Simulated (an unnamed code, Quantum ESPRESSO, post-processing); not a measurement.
# Nb(110), 4 layers, one monolayer of N on longbridge sites against a metal electrode, part 4 of 6

How does the Fermi level of Nb(110), 4 layers, one monolayer of N on longbridge sites move as charge is added against a counter-electrode?

Quantum ESPRESSO 7.5; plane-wave DFT, PBE, GBRV ultrasoft pseudopotentials; geometry by the unnamed code with PAW datasets.

So far. Step 6 (Self-consistent run: charge 0.0116 e): The electrode's potential over the Fermi level goes from 6.230 to 7.474 eV, the far face's from 4.637 to 4.643 eV. Step 7 (SCF with pw.x: charge 0.0231 e): The electrode's potential over the Fermi level goes from 7.474 to 8.710 eV, the far face's from 4.643 to 4.639 eV.

## Step 8: Self-consistent run: charge 0.0462 e

File q5.in:

```
&control
  prefix = 'q5'
  outdir = './out'
  pseudo_dir = './pseudo'
  calculation = 'scf'
  tprnfor = .true.
/
&system
  ibrav = 0
  nat = 5
  ntyp = 2
  ecutwfc = 40
  ecutrho = 200
  occupations = 'smearing'
  smearing = 'mv'
  degauss = 0.02
  assume_isolated = 'esm'
  esm_bc = 'bc3'
  tot_charge = 0.0462
/
&electrons
  conv_thr = 1e-08
  mixing_beta = 0.4
  electron_maxstep = 120
  mixing_mode = 'local-TF'
  startingpot = 'file'
/
ATOMIC_SPECIES
  Nb  92.9064  nb_pbe_v1.uspp.F.UPF
  N   14.0070  n_pbe_v1.2.uspp.F.UPF
CELL_PARAMETERS angstrom
  2.33345237790000 -1.65000000000000 0.00000000000000
  2.33345237790000 1.65000000000000 0.00000000000000
  0.00000000000000 0.00000000000000 25.00035713370000
ATOMIC_POSITIONS crystal
  Nb  0.000000000000 0.000000000000 -0.036299549371
  Nb  0.500000000000 0.500000000000 0.057037212429
  Nb  0.000000000000 0.000000000000 0.149662488472
  Nb  0.500000000000 0.500000000000 0.250285912068
  N   0.000000000000 0.000000000000 0.289359934315
K_POINTS automatic
  10 10 1 0 0 0
```

The run is started by

```console
$ cp -r out/q4.save out/q5.save
$ OMP_NUM_THREADS=1 mpirun -n 2 pw.x -nk 2 -in q5.in > q5.out
```

The log of the run:

```text
[banner, memory and clock lines left out]
Program PWSCF v.7.5 starts
[...]
Message from routine setup:
[...]
number of electrons       =        56.95
     number of Kohn-Sham states=           34
     kinetic-energy cutoff     =      40.0000  Ry
     charge density cutoff     =     200.0000  Ry
[...]
number of k points=    31  Marzari-Vanderbilt smearing, width (Ry)=  0.0200
[...]
Dense  grid:    61977 G-vectors     FFT dimensions: (  25,  25, 216)
[...]
The initial density is read from file :
[...]
negative rho (up, down):  3.934E-03 0.000E+00
     Starting wfcs are   56 randomized atomic wfcs
[...]
negative rho (up, down):  4.031E-03 0.000E+00
[...]
estimated scf accuracy    <       5.55382173 Ry
[...]
negative rho (up, down):  4.606E-03 0.000E+00
[...]
estimated scf accuracy    <       0.85593785 Ry
[...]
negative rho (up, down):  4.434E-03 0.000E+00
[...]
estimated scf accuracy    <       0.04899349 Ry
[...]
negative rho (up, down):  4.046E-03 0.000E+00
[...]
estimated scf accuracy    <       0.02514162 Ry
[...]
negative rho (up, down):  3.412E-03 0.000E+00
[...]
estimated scf accuracy    <       0.01822136 Ry
[...]
negative rho (up, down):  2.781E-03 0.000E+00
[...]
estimated scf accuracy    <       0.00540904 Ry
[...]
negative rho (up, down):  2.654E-03 0.000E+00
[...]
estimated scf accuracy    <       0.00417727 Ry
[...]
negative rho (up, down):  1.953E-03 0.000E+00
[...]
estimated scf accuracy    <       0.01666333 Ry
[...]
negative rho (up, down):  1.892E-03 0.000E+00
[...]
estimated scf accuracy    <       0.00201262 Ry
[...]
negative rho (up, down):  2.019E-03 0.000E+00
[...]
estimated scf accuracy    <       0.00021749 Ry
[...]
negative rho (up, down):  2.055E-03 0.000E+00
[...]
estimated scf accuracy    <       0.00032128 Ry
[...]
negative rho (up, down):  2.776E-03 0.000E+00
[...]
estimated scf accuracy    <       0.00014901 Ry
[...]
negative rho (up, down):  2.797E-03 0.000E+00
[...]
estimated scf accuracy    <       0.00094136 Ry
[...]
negative rho (up, down):  2.757E-03 0.000E+00
[...]
estimated scf accuracy    <       0.00107914 Ry
[...]
negative rho (up, down):  2.968E-03 0.000E+00
[...]
estimated scf accuracy    <       0.00073246 Ry
[...]
negative rho (up, down):  3.200E-03 0.000E+00
[...]
estimated scf accuracy    <       0.00014067 Ry
[...]
negative rho (up, down):  3.865E-03 0.000E+00
[...]
estimated scf accuracy    <       0.00001369 Ry
[...]
negative rho (up, down):  3.804E-03 0.000E+00
[...]
estimated scf accuracy    <       0.00004462 Ry
[...]
negative rho (up, down):  3.847E-03 0.000E+00
[...]
estimated scf accuracy    <       0.00000871 Ry
[...]
negative rho (up, down):  3.952E-03 0.000E+00
[...]
estimated scf accuracy    <       0.00000203 Ry
[...]
negative rho (up, down):  3.941E-03 0.000E+00
[...]
estimated scf accuracy    <       0.00002513 Ry
[...]
negative rho (up, down):  3.929E-03 0.000E+00
[...]
estimated scf accuracy    <       0.00001858 Ry
[...]
negative rho (up, down):  3.968E-03 0.000E+00
[...]
estimated scf accuracy    <       0.00000075 Ry
[...]
negative rho (up, down):  3.996E-03 0.000E+00
[...]
estimated scf accuracy    <       0.00000035 Ry
[...]
negative rho (up, down):  3.988E-03 0.000E+00
[...]
estimated scf accuracy    <       0.00000016 Ry
[...]
negative rho (up, down):  3.990E-03 0.000E+00
[...]
estimated scf accuracy    <       0.00000005 Ry
[...]
negative rho (up, down):  3.985E-03 0.000E+00
[...]
estimated scf accuracy    <       0.00000002 Ry
[...]
negative rho (up, down):  3.977E-03 0.000E+00
[...]
the Fermi energy is   -11.2072 ev
!    total energy              =    -491.77262276 Ry
     estimated scf accuracy    <          2.2E-09 Ry
     smearing contrib. (-TS)   =       0.00047981 Ry
     internal energy E=F+TS    =    -491.77310257 Ry
[...]
one-electron contribution =  -43810.45918101 Ry
     hartree contribution      =   21876.49228759 Ry
     xc contribution           =     -78.94324203 Ry
     ewald contribution        =   21521.13703288 Ry
     convergence has been achieved in  28 iterations
     negative rho (up, down):  3.977E-03 0.000E+00
[...]
Total force =     0.019181     Total SCF correction =     0.000165
[...]
```

Numbers from this step:

* Fermi energy: -11.21 eV
* vacuum line at the lower end of the cell, over the Fermi level: 4.638 eV
* slope of the potential above: 1.086 eV/Å
* vacuum line at the upper end of the cell, over the Fermi level: 11.21 eV

The electrode's potential over the Fermi level goes from 8.710 to 11.208 eV, the far face's from 4.639 to 4.638 eV.

Gauss's law asks for a slope of 180.95 q/A = 1.086 eV/Å in the gap; the run gives 1.086.

Each curve counts from the Fermi level of its own run.

The potential energy (potential at -0.0231 e) oscillates, so the rows of the table below give means over windows of 2.43 Å about each position, cut where the curve ends. Its maxima inside the range that stand out by 2 % of the span (Å: eV): 0.2: -1.16, 2.5: -1.29, 5.0: -0.252, 8.8: 5.60. Its minima: -0.9: -31.2, 1.4: -31.0, 3.7: -31.0, 6.2: -32.2.

The runs together. Table of potential energy by z; means over each step:

```tsv
z (Å)	potential at -0.0231 e (eV)	potential at -0.0116 e (eV)	potential at 0 e (eV)	potential at 0.0116 e (eV)	potential at 0.0231 e (eV)	potential at 0.0462 e (eV)
-11.29	4.64	4.64	4.64	4.64	4.64	4.64
-8.86	4.64	4.64	4.64	4.64	4.64	4.64
-6.43	4.64	4.64	4.64	4.64	4.64	4.64
-4.00	4.46	4.46	4.46	4.46	4.46	4.46
-1.57	-11.5	-11.5	-11.5	-11.5	-11.5	-11.5
0.86	-13.7	-13.7	-13.7	-13.7	-13.7	-13.7
3.29	-13.6	-13.6	-13.7	-13.6	-13.7	-13.7
5.72	-14.2	-14.2	-14.2	-14.1	-14.2	-14.1
8.15	0.211	0.348	0.489	0.632	0.773	1.07
10.58	4.81	5.51	6.23	6.95	7.67	9.13
```

## Step 9: Potential against charge, and the capacitance

This step gave:

* mean capacitance (straight-line fit): 1.938 μF/cm²
* effective gap ε₀/C: 4.568 Å

The electrode's potential less the Fermi level by charge of the slab:

```tsv
charge of the slab (1e13 e/cm²)	electrode's potential less the Fermi level (eV)
-3.00	3.77
-1.51	4.99
0.00	6.23
1.51	7.47
3.00	8.71
6.00	11.2
```

Table of differential capacitance by charge of the slab:

```tsv
charge of the slab (1e13 e/cm²)	differential capacitance (μF/cm²)
-2.25	1.96
-0.75	1.95
0.75	1.94
2.25	1.94
4.50	1.92
```

## Step 10: Self-consistent run: constant Fermi level -3.0 eV

GC-SCF turns the question round: the Fermi level is set (gcscf_mu, against the electrode) and the charge is found.

mu0.in is the input of step 8 with these lines changed:

```diff
@@ -1,3 +1,3 @@
 &control
-  prefix = 'q5'
+  prefix = 'mu0'
   outdir = './out'
@@ -18,10 +18,14 @@
   esm_bc = 'bc3'
-  tot_charge = 0.0462
+  lgcscf = .true.
+  gcscf_mu = -3.0
+  gcscf_conv_thr = 0.001
 /
 &electrons
-  conv_thr = 1e-08
-  mixing_beta = 0.4
-  electron_maxstep = 120
-  mixing_mode = 'local-TF'
-  startingpot = 'file'
+  conv_thr = 1e-09
+  mixing_beta = 0.2
+  electron_maxstep = 160
+  mixing_mode = 'TF'
+  diagonalization = 'rmm-davidson'
+  diago_rmm_conv = .false.
+  diago_full_acc = .true.
 /
```

The run is started by

```console
$ OMP_NUM_THREADS=1 mpirun -n 2 pw.x -nk 2 -in mu0.in > mu0.out
```

The log of the run:

```text
[banner, memory and clock lines left out]
Program PWSCF v.7.5 starts
[citation notice left out]

[...]
Message from routine iosys:
[...]
Message from routine setup:
[...]
bravais-lattice index     =            0
     lattice parameter (alat)  =       5.4006  a.u.
     unit-cell volume          =    1299.1392 (a.u.)^3
     number of atoms/cell      =            5
     number of atomic types    =            2
     number of electrons       =        57.00
     number of Kohn-Sham states=           35
     kinetic-energy cutoff     =      40.0000  Ry
     charge density cutoff     =     200.0000  Ry
     scf convergence threshold =      1.0E-09
     mixing beta               =       0.2000
     number of iterations used =            8  TF        mixing
     Exchange-correlation= SLA  PW   PBE  PBE
                           (   1   4   3   4   0   0   0)

     Effective Screening Medium Method
     Boundary Conditions: Vacuum-Slab-Metal
     total charge in unit cell        =   0.0000
     grid points for fit at edges     =        4

     >>>>> Grand-Canonical SCF is activated <<<<<
     Initial Total Charge  =     0.000000 e
     Target Fermi Energy   =    -3.000000 eV
     Thr. of Fermi Energy  =     0.001000 eV
     Wave-shift of Kerker  =     0.400000 bohr^-1
     Wave-shift of Hartree =     1.500000 bohr^-1
     Mixing Rate of Fermi  =     0.050000

[...]
PseudoPot. # 1 for Nb read from file:
     ./pseudo/nb_pbe_v1.uspp.F.UPF
     Pseudo is Ultrasoft + core correction, Zval = 13.0
     Generated by new atomic code, or converted to UPF format
     Using radial grid of  887 points,  6 beta functions with:
                l(1) =   0
                l(2) =   0
                l(3) =   1
                l(4) =   1
                l(5) =   2
                l(6) =   2
     Q(r) pseudized with  6 coefficients,  rinner =    1.000   1.000   1.000
                                                       1.000   1.000

     PseudoPot. # 2 for N  read from file:
     ./pseudo/n_pbe_v1.2.uspp.F.UPF
     Pseudo is Ultrasoft + core correction, Zval =  5.0
     Generated by new atomic code, or converted to UPF format
     Using radial grid of  729 points,  4 beta functions with:
                l(1) =   0
                l(2) =   0
                l(3) =   1
                l(4) =   1
     Q(r) pseudized with  8 coefficients,  rinner =    0.900   0.900   0.900

     atomic species   valence    mass     pseudopotential
     Nb               13.00    92.90640     Nb( 1.00)
     N                 5.00    14.00700     N ( 1.00)

      4 Sym. Ops. (no inversion) found

[...]
number of k points=    31  Marzari-Vanderbilt smearing, width (Ry)=  0.0200
[...]
Dense  grid:    61977 G-vectors     FFT dimensions: (  25,  25, 216)

     Smooth grid:    44403 G-vectors     FFT dimensions: (  24,  24, 192)

     Initial potential from superposition of free atoms

     starting charge      56.9891, renormalised to      57.0000

     negative rho (up, down):  3.420E-03 0.000E+00
     Starting wfcs are   56 randomized atomic wfcs

     Self-consistent Calculation

     iteration #  1     ecut=    40.00 Ry     beta= 0.20
     Davidson diagonalization with overlap
     ethr =  1.00E-05,  avg # of iterations = 37.4

     negative rho (up, down):  3.282E-03 0.000E+00

     total energy              =    -491.97110646 Ry
     estimated scf accuracy    <       0.67709837 Ry

     total charge of GC-SCF    =      -0.01267427 e
     the Fermi energy          =      -6.75370253 eV
                        (error :       3.75370253 eV)

     iteration #  2     ecut=    40.00 Ry     beta= 0.20
[...]
negative rho (up, down):  3.173E-03 0.000E+00

[...]
total energy              =    -491.74408849 Ry
     estimated scf accuracy    <       0.26868127 Ry

     total charge of GC-SCF    =      -0.02977035 e
     the Fermi energy          =      -5.45012892 eV
                        (error :       2.45012892 eV)

     iteration #  3     ecut=    40.00 Ry     beta= 0.20
     RMM-DIIS diagonalization
     c_bands:  2 eigenvalues not converged
     c_bands:  3 eigenvalues not converged
     c_bands:  2 eigenvalues not converged
     c_bands:  2 eigenvalues not converged
     c_bands:  3 eigenvalues not converged
     c_bands:  2 eigenvalues not converged
     c_bands:  2 eigenvalues not converged
     c_bands:  3 eigenvalues not converged
     c_bands:  2 eigenvalues not converged
     c_bands:  3 eigenvalues not converged
     c_bands:  2 eigenvalues not converged
     c_bands:  2 eigenvalues not converged
     c_bands:  3 eigenvalues not converged
     c_bands:  1 eigenvalues not converged
     c_bands:  2 eigenvalues not converged
     c_bands:  1 eigenvalues not converged
[...]
negative rho (up, down):  3.110E-03 0.000E+00

[...]
total energy              =    -491.57276390 Ry
     estimated scf accuracy    <       0.36493321 Ry

     total charge of GC-SCF    =      -0.03232865 e
     the Fermi energy          =      -1.93118866 eV
                        (error :       1.06881134 eV)

     iteration #  4     ecut=    40.00 Ry     beta= 0.20
     RMM-DIIS diagonalization
     c_bands:  1 eigenvalues not converged
     c_bands:  1 eigenvalues not converged
     c_bands:  1 eigenvalues not converged
     c_bands:  1 eigenvalues not converged
     c_bands:  2 eigenvalues not converged
     c_bands:  2 eigenvalues not converged
     c_bands:  1 eigenvalues not converged
     c_bands:  1 eigenvalues not converged
[...]
negative rho (up, down):  3.029E-03 0.000E+00

[...]
total energy              =    -491.82542181 Ry
     estimated scf accuracy    <       0.06461246 Ry

     total charge of GC-SCF    =      -0.03363322 e
     the Fermi energy          =      -3.28977917 eV
                        (error :       0.28977917 eV)

     iteration #  5     ecut=    40.00 Ry     beta= 0.20
[...]
negative rho (up, down):  2.805E-03 0.000E+00

[...]
total energy              =    -491.77721372 Ry
     estimated scf accuracy    <       0.03793894 Ry

     total charge of GC-SCF    =      -0.03624374 e
     the Fermi energy          =      -3.23085943 eV
                        (error :       0.23085943 eV)

     iteration #  6     ecut=    40.00 Ry     beta= 0.20
     RMM-DIIS diagonalization
     c_bands:  2 eigenvalues not converged
     c_bands:  1 eigenvalues not converged
     c_bands:  2 eigenvalues not converged
     c_bands:  2 eigenvalues not converged
     c_bands:  2 eigenvalues not converged
     c_bands:  1 eigenvalues not converged
     c_bands:  1 eigenvalues not converged
[...]
negative rho (up, down):  2.795E-03 0.000E+00

[...]
total energy              =    -491.80436939 Ry
     estimated scf accuracy    <       0.01041100 Ry

     total charge of GC-SCF    =      -0.03361930 e
     the Fermi energy          =      -2.49099619 eV
                        (error :       0.50900381 eV)

[...]
iteration # 32     ecut=    40.00 Ry     beta= 0.20
     RMM-DIIS diagonalization
[...]
negative rho (up, down):  3.776E-03 0.000E+00

[...]
total energy              =    -491.80577356 Ry
     estimated scf accuracy    <          7.6E-09 Ry

     total charge of GC-SCF    =      -0.03037953 e
     the Fermi energy          =      -2.99994654 eV
                        (error :       0.00005346 eV)

     iteration # 33     ecut=    40.00 Ry     beta= 0.20
     RMM-DIIS diagonalization
[...]
negative rho (up, down):  3.785E-03 0.000E+00

[...]
total energy              =    -491.80578326 Ry
     estimated scf accuracy    <          2.7E-09 Ry

     total charge of GC-SCF    =      -0.03038120 e
     the Fermi energy          =      -2.99994262 eV
                        (error :       0.00005738 eV)

     iteration # 34     ecut=    40.00 Ry     beta= 0.20
     RMM-DIIS diagonalization
     c_bands:  1 eigenvalues not converged
[...]
negative rho (up, down):  3.773E-03 0.000E+00

[...]
total energy              =    -491.80581001 Ry
     estimated scf accuracy    <          1.2E-09 Ry

     total charge of GC-SCF    =      -0.03038946 e
     the Fermi energy          =      -2.99996677 eV
                        (error :       0.00003323 eV)

     iteration # 35     ecut=    40.00 Ry     beta= 0.20
[...]
c_bands:  1 eigenvalues not converged
[...]
negative rho (up, down):  3.797E-03 0.000E+00

[...]
End of self-consistent calculation

          k = 0.0000 0.0000 0.0000 (  5621 PWs)   bands (ev):

   -58.1607 -57.6198 -57.4825 -57.3042 -34.3965 -34.0478 -33.9705 -33.6452
   -33.6440 -33.2679 -33.1153 -33.0608 -32.9802 -32.8731 -32.8580 -32.7754
   -17.6442  -8.5109  -8.1496  -7.2919  -6.7133  -6.6008  -4.9822  -4.4904
    -4.3378  -3.8676  -3.8450  -3.3567  -3.0626  -3.0130  -2.7529  -2.1466
    -1.7175  -0.4415  -0.3540

          k = 0.0612 0.0866 0.0000 (  5604 PWs)   bands (ev):

   -58.1476 -57.6068 -57.4693 -57.2956 -34.3741 -34.0708 -34.0090 -33.6941
   -33.6505 -33.3162 -33.2042 -33.0285 -33.0241 -32.9397 -32.8946 -32.8141
   -17.5034  -8.3035  -7.9474  -7.0961  -6.5700  -6.4073  -5.6357  -4.4940
    -4.2501  -3.9000  -3.5360  -3.4275  -3.0758  -2.7741  -2.4996  -2.2190
    -1.9884  -0.5789  -0.5333

[...]
the Fermi energy is    -3.0000 ev

!    total energy              =    -491.80585702 Ry
     estimated scf accuracy    <          7.4E-10 Ry

!    total charge of GC-SCF    =      -0.03038078 e
     smearing contrib. (-TS)   =       0.00066327 Ry
     internal energy E=F+TS    =    -491.80652029 Ry

     The total energy is F=E-TS. E is the sum of the following terms:
     one-electron contribution =  -43844.75698154 Ry
     hartree contribution      =   21910.80338544 Ry
     xc contribution           =     -78.99665592 Ry
     ewald contribution        =   21521.13703288 Ry
     pot.stat. contrib. (-muN) =       0.00669884 Ry

     convergence has been achieved in  35 iterations

     negative rho (up, down):  3.797E-03 0.000E+00

     Forces acting on atoms (cartesian axes, Ry/au):

     atom    1 type  1   force =     0.00000000    0.00000000    0.00973811
     atom    2 type  1   force =     0.00000000    0.00000000   -0.00927594
     atom    3 type  1   force =     0.00000000    0.00000000    0.00013926
     atom    4 type  1   force =     0.00000000    0.00000000   -0.00439531
     atom    5 type  2   force =     0.00000000    0.00000000    0.00373043

     Total force =     0.014633     Total SCF correction =     0.000334

[...]
```

This step gave:

```
Fermi energy                                                   : -3 eV
charge found by GC-SCF                                         : -0.03038 e
vacuum line at the lower end of the cell, over the Fermi level : 4.645 eV
slope of the potential above                                   : -0.7140 eV/Å
vacuum line at the upper end of the cell, over the Fermi level : 2.999 eV
```

[end of part 4 of 6]

[Logs are printed without paths, hosts, clocks, repeated set-up lines and the standing remarks that a program may print on its own settings, such as how far it seeks lower states.]

[Hosts, paths, dates, database ids (printed as entryN), source tags and the programs' standing remarks are cut or masked in the printed files.]

[Maps of the electrostatic potential energy from the unnamed code leave out the sawtooth potential of an applied field or a dipole correction, so their vacuum need not be flat; planar profiles and work functions include it.]
